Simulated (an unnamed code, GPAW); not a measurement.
# Dielectric function and optical constants of MgAg2S2 (model structure), part 2 of 3

Aim: the dielectric function of MgAg2S2 (model structure), and the optical constants that follow from it. The cell was made here by substitution or stacking, whether or not such a phase is known. It was built so: All Ca replaced by Mg and Cu replaced by Ag in the P-3m1 structure of CaCu2S2. The cell is first relaxed with the unnamed code.

GPAW 26.7.0; DFT, LDA, plane-wave PAW (GPAW data sets), scalar-relativistic, RPA, optical limit.

So far: Set-up; Relaxation.

## Step 3: Ground state

First the ground state: is it a metal or has it a gap?

This step: DFT, LDA, plane-wave PAW (GPAW data sets), scalar-relativistic, ground state (GPAW 26.7.0).

Contents of gs.py:

```python
from ase import Atoms
from ase.dft.bandgap import bandgap
from gpaw import GPAW, PW, FermiDirac

atoms = Atoms(['Ag', 'Ag', 'S', 'S', 'Mg'],
              cell=[[3.91325618, 0.00000000, 0.00000000],
                    [-1.95662809, 3.38897926, 0.00000000],
                    [0.00000000, 0.00000000, 6.63257666]],
              scaled_positions=[[0.66666667, 0.33333333, 0.61511485],
                                [0.33333333, 0.66666667, 0.38488515],
                                [0.66666667, 0.33333333, 0.20322550],
                                [0.33333333, 0.66666667, 0.79677450],
                                [1.00000000, 1.00000000, 1.00000000]],
              pbc=[True, True, True])
atoms.calc = GPAW(mode=PW(400), xc='LDA', kpts={'size': (7, 7, 4), 'gamma': True},
                  occupations=FermiDirac(0.05), maxiter=150, txt='gs.txt')
print('energy (eV)', atoms.get_potential_energy())
print('Fermi level (eV)', atoms.calc.get_fermi_level())
print('valence electrons', atoms.calc.get_number_of_electrons())
print('gap (eV)', bandgap(atoms.calc, output=None)[0])
print('direct gap (eV)', bandgap(atoms.calc, direct=True, output=None)[0])
atoms.calc.write('gs.gpw')
```

Command:

```bash
OMP_NUM_THREADS=1 python gs.py
```

Numbers of over 12 decimals in the logs are rounded to 6 here.

Output:

```text
__  _  _
 | _ |_)|_||  |
 |__||  | ||/\| - 26.7.0

Versions:
  Python: 3.12.14
  ASE:    3.29.0
  Numpy:  2.5.5
  Scipy:  1.18.1
  Libxc:  7.0.0

Input parameters:
  mode=PW(ecut=400.0),
  kpts=MonkhorstPack(size=(7, 7, 4), gamma=True),
  maxiter=150,
  occupations=Occupations(name='fermi-dirac', width=0.05, fixmagmom=False),
  xc=XC(name='LDA')

Diagonalizing LCAO Hamiltonian
Converting LCAO to pw mode

              Mg

        S

            Ag
        Ag

            S

Atoms  # Å, Bohr magnetons
|   | symbol |         x |        y |        z |    initial magnetic moments |
| 0 |     Ag |  1.956628 | 1.129660 | 4.079796 | ( 0.0000,  0.0000,  0.0000) |
| 1 |     Ag | -0.000000 | 2.259320 | 2.552780 | ( 0.0000,  0.0000,  0.0000) |
| 2 |      S |  1.956628 | 1.129660 | 1.347909 | ( 0.0000,  0.0000,  0.0000) |
| 3 |      S | -0.000000 | 2.259320 | 5.284668 | ( 0.0000,  0.0000,  0.0000) |
| 4 |     Mg |  1.956628 | 3.388979 | 6.632577 | ( 0.0000,  0.0000,  0.0000) |

Unit cell  # Å
| periodic |         x |        y |        z |  lengths |     angles |
|      yes |  3.913256 | 0.000000 | 0.000000 | 3.913256 |  90.000000 |
|      yes | -1.956628 | 3.388979 | 0.000000 | 3.913256 |  90.000000 |
|      yes |  0.000000 | 0.000000 | 6.632577 | 6.632577 | 120.000000 |

Number of symmetries: 4
Symmetry operations  # r_c * U_cc + t_c -> r_c
|   | kind |            matrix            |
| 0 |  E   |  1, 0, 0,  0, 1, 0,  0, 0, 1 |
| 1 |  C2  |  1, 0, 0, -1,-1, 0,  0, 0,-1 |
| 2 |  σ   | -1, 0, 0,  1, 1, 0,  0, 0, 1 |
| 3 |  i   | -1, 0, 0,  0,-1, 0,  0, 0,-1 |

BZ-sampling:
  Number of BZ points: 196
  Number of IBZ points: 60

  Monkhorst-Pack size: [7, 7, 4]
  Monkhorst-Pack shift: [0.0, 0.0, 0.125]

K-points  # in reciprocal-cell coordinates
|     |                                coordinates |     weight |
|   0 | (  0.00000000,   0.00000000,   0.00000000) | 0.00510204 |
|   1 | (  0.00000000,   0.00000000,   0.25000000) | 0.01020408 |
|   2 | (  0.00000000,   0.00000000,   0.50000000) | 0.00510204 |
|   3 | (  0.00000000,   0.14285714,  -0.25000000) | 0.01020408 |
|   4 | (  0.00000000,   0.14285714,   0.00000000) | 0.01020408 |
|   5 | (  0.00000000,   0.14285714,   0.25000000) | 0.01020408 |
|   6 | (  0.00000000,   0.14285714,   0.50000000) | 0.01020408 |
|   7 | (  0.00000000,   0.28571429,  -0.25000000) | 0.01020408 |
|   8 | (  0.00000000,   0.28571429,   0.00000000) | 0.01020408 |
|   9 | (  0.00000000,   0.28571429,   0.25000000) | 0.01020408 |
| ... |                                            |            |
|  59 | (  0.42857143,   0.42857143,   0.50000000) | 0.02040816 |

Plane wave coefficients: 1629
Cutoff: 400.0 eV

Spin-components: 1 (collinear spins)
Bands:           38
Projectors:      27
Spin-degeneracy: 2
Datatype:        complex128

Parallelization:
  kpt:    1
  domain: 1
  band:   1

Density:
  Valence electrons: 56.0
  Components: 1
  Grid points: [20 20 32]
  Charge: 0.0  # |e|

Potential:
  Grid points: [20 20 32]

species:
  Ag:
    name:    Silver
    id:
    Z:       47.0
    valence: 17
    core:    30
    charge:  0.0  # [|e|]
    compensation charges:
      type: gauss
      rc: 0.40  # [Å]
      lmax: 2
    cutoffs:
      filter: 2.35  # [Å]
      core: 2.19  # [Å]
    projectors
    | kind |    occ | energy [eV] | rcut [Å] |
    |   5s |  1.000 |      -4.708 |    1.286 |
    |   4p |  6.000 |     -58.678 |    1.328 |
    |   5p |  0.000 |      -0.844 |    1.328 |
    |   4d | 10.000 |      -7.664 |    1.180 |
    |    s |        |      22.503 |    1.286 |
    |    d |        |      19.547 |    1.180 |

    Using partial waves for Ag as LCAO basis

  S:
    name:    Sulfur
    id:
    Z:       16.0
    valence: 6
    core:    10
    charge:  0.0  # [|e|]
    compensation charges:
      type: gauss
      rc: 0.24  # [Å]
      lmax: 2
    cutoffs:
      filter: 1.77  # [Å]
      core: 1.66  # [Å]
    projectors
    | kind |    occ | energy [eV] | rcut [Å] |
    |   3s |  2.000 |     -17.278 |    0.974 |
    |   3p |  4.000 |      -7.106 |    0.979 |
    |    s |        |       9.933 |    0.974 |
    |    p |        |      20.105 |    0.979 |
    |    d |        |       0.000 |    0.900 |

    Using partial waves for S as LCAO basis

  Mg:
    name:    Magnesium
    id:
    Z:       12.0
    valence: 10
    core:    2
    charge:  0.0  # [|e|]
    compensation charges:
      type: gauss
      rc: 0.33  # [Å]
      lmax: 2
    cutoffs:
      filter: 1.86  # [Å]
      core: 0.54  # [Å]
    projectors
    | kind |    occ | energy [eV] | rcut [Å] |
    |   2s |  2.000 |     -79.291 |    1.090 |
    |   3s |  2.000 |      -4.782 |    1.090 |
    |   2p |  6.000 |     -46.725 |    1.085 |
    |   3p |  0.000 |      -1.374 |    1.085 |
    |    d |        |       0.000 |    1.037 |

    Using partial waves for Mg as LCAO basis

Reference energy: -316005.462411  # eV

eigensolver:
  PPCG
  Converge bands: occupied
  niter=2

density mixing:
  MSR1-Mixer
  Pratt-step length: 0.05
  Maximum mixing coefficient: 0.75
  Old densities: 10
  SVD Regularization: 0.005
  Good broyden scale: 1.0
  Trust region scale: 1.0
  Backstep threshold: 4.0
  History deletion threshold: 6.0
  Fourier metric: weight=20.0, sigma=0.015

occupation numbers:
  Fermi-Dirac:
    width: 0.0500  # eV

poisson solver:
  ecut: 3200.0  # eV

xc functional:
  name: None

convergence criteria:
- Maximum [total energy] change in last 3 cyles: 0.0005 eV / valence electron
- Maximum integral of absolute [dens]ity change: 0.0001 electrons / valence electron
- Maximum integral of absolute [eigenst]ate change: 4e-08 eV^2 / valence electron
maximum number of iterations: 150

SCF iterations
|iter     |      energy | eigst |  dens |
|iter:   1||  -22.712286 | -0.11 |       |
|iter:   2||  -22.500317 | -1.94 | -1.31 |
|iter:   3||  -22.534588 | -1.11 | -1.35 |
|iter:   4||  -21.659743 | -1.57 | -1.53 |
|iter:   5||  -21.622597 | -2.88 | -1.99 |
|iter:   6||  -21.620673 | -3.96 | -2.33 |
|iter:   7||  -21.620425c| -4.87 | -2.81 |
|iter:   8||  -21.620431c| -6.41 | -3.56 |
|iter:   9||  -21.620432c| -7.69c| -4.20c|

Converged in 9 steps
Energy contributions relative to reference atoms: (reference = -316005.462411)

Energy contributions:
  Kinetic:          20.017186
  Coulomb:         -17.848470
  Zero:              0.211984
  External:          0.000000
  Xc:              -24.000491
  Entropy:          -0.001284
  Spinorbit:         0.000000
  ----------------------------
  Free energy:     -21.621074
  Extrapolated:    -21.620432

dipole moment: (-2.829862, -4.901464, -9.592663)  # |e|*Ang

Fermi level: 6.323
Eigenvalues  # (at kpt = [0.000, 0.000, 0.000])
| band index |      eig [eV] | occ [0-2] |
|          0 |       -68.781 |     2.000 |
|        ... |               |           |
|         20 |         3.258 |     2.000 |
|         21 |         3.418 |     2.000 |
|         22 |         3.418 |     2.000 |
|         23 |         5.623 |     2.000 |
|         24 |         5.623 |     2.000 |
|         25 |         5.698 |     2.000 |
|         26 |         5.918 |     1.999 |
|         27 |         5.918 |     1.999 |
|         28 |         6.331 |     0.912 |
|         29 |         9.236 |     0.000 |
|         30 |        10.764 |     0.000 |
|         31 |        12.471 |     0.000 |
|         32 |        12.471 |     0.000 |
|         33 |        12.982 |     0.000 |
|         34 |        12.982 |     0.000 |
|         35 |        14.839 |     0.000 |
|        ... |               |           |
|         37 |        14.866 |     0.000 |

Gap: 0.139 eV
Transition (v -> c):
  (s=0, k=16, n=27, [0.14, 0.00, 0.00]) -> (s=0, k=0, n=28, [0.00, 0.00, 0.00])
Direct/indirect transitions are different
Direct gap: 0.413 eV
Transition at: (s=0, k=0, n=27, [0.00, 0.00, 0.00])

--- standard output ---
energy (eV) -21.620432
Fermi level (eV) 6.322515
valence electrons 56.0
gap (eV) 0.139063
direct gap (eV) 0.413267
```

Numbers from this step:

- energy: -21.62 eV
- Fermi energy: 6.323 eV
- electrons: 56

The gap, 0.14 eV, is so small that the occupations stay smeared, and the carriers that the smearing makes get a Drude term.

## Step 4: Bands for the response

At the fixed density, many empty bands are solved on the mesh of the response, since the spectrum sums over them.

This step: DFT, LDA, plane-wave PAW (GPAW data sets), scalar-relativistic, bands at fixed density (GPAW 26.7.0).

Contents of nscf.py:

```python
from ase.dft.bandgap import bandgap
from gpaw import GPAW, FermiDirac

calc = GPAW('gs.gpw').fixed_density(kpts={'size': (12, 12, 6), 'gamma': True}, nbands=64, convergence={'bands': 58},
                                    occupations=FermiDirac(0.05), txt='nscf.txt')
print('gap (eV)', bandgap(calc, output=None)[0])
print('direct gap (eV)', bandgap(calc, direct=True, output=None)[0])
print('top band over the Fermi level (eV)', min(calc.get_eigenvalues(kpt=k)[57] for k in range(len(calc.get_ibz_k_points()))) - calc.get_fermi_level())
calc.write('full.gpw', mode='all')
```

Command:

```bash
OMP_NUM_THREADS=1 python nscf.py
```

Output:

```text
Diagonalizing LCAO Hamiltonian
Converting LCAO to pw mode
convergence criteria:
- Maximum integral of absolute [eigenst]ate change: 4e-08 eV^2 / valence electron
maximum number of iterations: 150

SCF iterations
|iter     |      energy | eigst |  dens |
|iter:   1||             | +2.76 |       |
|iter:   2||             | +1.58 |       |
|iter:   3||             | +0.34 |       |
|iter:   4||             | -0.76 |       |
|iter:   5||             | -1.66 |       |
|iter:   6||             | -2.57 |       |
|iter:   7||             | -3.44 |       |
|iter:   8||             | -4.32 |       |
|iter:   9||             | -5.17 |       |
|iter:  10||             | -5.99 |       |
|iter:  11||             | -6.73 |       |
|iter:  12||             | -7.31 |       |
|iter:  13||             | -7.72c|       |
SCF steps: 13
  __  _  _
 | _ |_)|_||  |
 |__||  | ||/\| - 26.7.0

Versions:
  Python: 3.12.14
  ASE:    3.29.0
  Numpy:  2.5.5
  Scipy:  1.18.1
  Libxc:  7.0.0

Input parameters:
  mode=PW(ecut=400.0),
  convergence={'bands': 58},
  gpts=array([20, 20, 32]),
  kpts=MonkhorstPack(size=(12, 12, 6), gamma=True),
  maxiter=150,
  nbands=64,
  occupations=Occupations(name='fermi-dirac', width=0.05, fixmagmom=False),
  parallel={},
  xc=XC(name='LDA')

--- standard output ---
gap (eV) 0.123018
direct gap (eV) 0.413267
top band over the Fermi level (eV) 21.775083
```

## Step 5: Dielectric function, RPA

Local fields let the induced charge screen the field inside the cell, which as a rule lowers ε, most along directions where the density is uneven.

This step: DFT, LDA, plane-wave PAW (GPAW data sets), scalar-relativistic, RPA, optical limit (GPAW 26.7.0).

Contents of df.py:

```python
from gpaw.response.df import DielectricFunction

df = DielectricFunction('full.gpw', frequencies={'type': 'nonlinear', 'domega0': 0.03, 'omega2': 8},
                        ecut=80,
                        eta=0.05,
                        nbands=58,
                        rate=0.05,
                        txt='df.txt')
for direction in ['x', 'z']:
    df.get_dielectric_function(xc='RPA', direction=direction, filename=f'df_{direction}.csv')
```

Command:

```bash
OMP_NUM_THREADS=1 python df.py
```

Output:

```text
Using integrator: PointIntegrator
NonLinearFrequencyDescriptor(from 0.000 to 99.342 eV, 540 points)
Nonperiodic BCs:  [False False False]
Using integrator: PointIntegrator
NonLinearFrequencyDescriptor(from 0.000 to 99.342 eV, 540 points)
Nonperiodic BCs:  [False False False]
Using integrator: PointIntegrator

Calculating chi0 body with:
    Ground state adapter containing:
    Number of spins: 1
    Number of kpoints: 864
    Number of irreducible kpoints: 242
    Number of completely occupied states: 25
    Number of partially occupied states: 29

    Linear response parametrization:
    q_c: [0.0, 0.0, 0.0]
    Number of frequency points: 540
    Planewave cutoff: 80.0
    Number of bands: 58
    Number of planewaves: 135
    Broadening (eta): 0.05

Integrating chi0 body.

Symmetries of q_c:
    Direct symmetries (Uq -> q): 4
    Indirect symmetries (TUq -> q): 0
In total 4 allowed symmetries.

242 groups of equivalent kpoints. 71.990741% reduction.

Integral kind: spectral function

Calculating chi0 optical extensions with:
    Ground state adapter containing:
    Number of spins: 1
    Number of kpoints: 864
    Number of irreducible kpoints: 242
    Number of completely occupied states: 25
    Number of partially occupied states: 29

    Linear response parametrization:
    Number of frequency points: 540
    Planewave cutoff: 80.0
    Number of bands: 58
    Number of planewaves: 135
    Broadening (eta): 0.05
Integrating chi0 head and wings.

Symmetries of q_c:
    Direct symmetries (Uq -> q): 4
    Indirect symmetries (TUq -> q): 0
In total 4 allowed symmetries.

242 groups of equivalent kpoints. 71.990741% reduction.

Integral kind: spectral function wings

Calculating drude chi0 with:
    Number of frequency points:540
    Plasma frequency decay rate: 0.05 eV

    Ground state adapter containing:
    Number of spins: 1
    Number of kpoints: 864
    Number of irreducible kpoints: 242
    Number of completely occupied states: 25
    Number of partially occupied states: 29

Symmetries of q_c:
    Direct symmetries (Uq -> q): 4
    Indirect symmetries (TUq -> q): 0
In total 4 allowed symmetries.

242 groups of equivalent kpoints. 71.990741% reduction.

Integral kind: intraband
Plasma frequency:
[[0.18-0.j 0.  +0.j 0.  +0.j]
 [0.  +0.j 0.18+0.j 0.  -0.j]
 [0.  +0.j 0.  -0.j 0.11+0.j]]
```

Some rows of df_x.csv (energy; Re and Im without local fields; Re and Im with them):

```text
0.000000, 24.218609, -0.000000, 23.366235, -0.000000
0.555532, 8.548359, 0.723798, 7.674238, 0.722936
1.143969, 8.632945, 1.050725, 7.694973, 1.046291
1.768324, 9.367550, 1.565333, 8.321269, 1.547733
2.431988, 9.174249, 5.027939, 8.131121, 4.685608
3.138794, 9.709156, 4.626513, 8.497550, 4.274547
3.893091, 10.188238, 6.971926, 8.475665, 6.259112
4.699832, 6.670201, 12.936903, 6.182857, 10.574174
5.564682, 2.883754, 9.307689, 2.380650, 7.641316
6.494155, 0.370536, 8.736856, 0.703493, 6.772355
7.495775, -1.803883, 7.281160, -0.232804, 6.079996
8.578281, -2.415884, 4.437179, -1.256821, 4.033564
9.751884, -2.241675, 2.505128, -1.475430, 2.706218
11.028587, -1.342009, 1.925505, -0.900597, 2.141371
12.422601, -1.119273, 1.328052, -0.776361, 1.444721
13.950874, -0.624041, 0.844516, -0.409712, 1.002451
15.633783, -0.237791, 0.692501, -0.112101, 0.745897
17.496047, -0.041250, 0.591480, 0.115779, 0.590525
19.567954, 0.057276, 0.447113, 0.239554, 0.556236
```

The Im ε has structure finer than the step of the table below, so its rows give means over 1 eV, whole bins alone (the curve runs from 0.305 to 21.8 eV). Peaks (eV: height): E ∥ x 0.4: 3.97, 2.4: 4.69, 2.9: 5.20, 3.9: 6.48, 4.8: 10.6, 5.2: 9.78, 6.3: 8.97; E ∥ z 0.7: 20.1, 1.0: 8.14, 1.7: 8.15, 3.4: 12.7, 3.8: 10.5, 4.2: 10.0, 6.7: 9.90.

Sum at mesh points, not converged in k. The Im ε by photon energy; means over each step:

```csv
photon energy (eV),E ∥ x,E ∥ z
1,1.65,5.97
2,2.52,3.72
3,4.24,6.78
4,5.63,8.70
5,8.96,5.41
6,7.60,6.19
7,6.53,8.15
8,5.22,5.26
9,3.76,3.98
10,2.57,2.59
11,2.07,1.72
12,1.65,1.44
13,1.20,1.18
14,0.997,1.01
15,0.818,0.788
16,0.717,0.736
17,0.658,0.698
18,0.590,0.628
19,0.582,0.522
20,0.518,0.483
21,0.440,0.423
```

(Part 2 of 3 ends here.)

[Machine, clock and banner lines and Python warnings are left out of the logs.]

[Logs are printed without paths, hosts, clocks, repeated set-up lines and the standing remarks that a program may print on its own settings, such as how far it seeks lower states.]

[Hosts, paths, dates, database ids (printed as entryN), source tags and the programs' standing remarks are cut or masked in the printed files.]
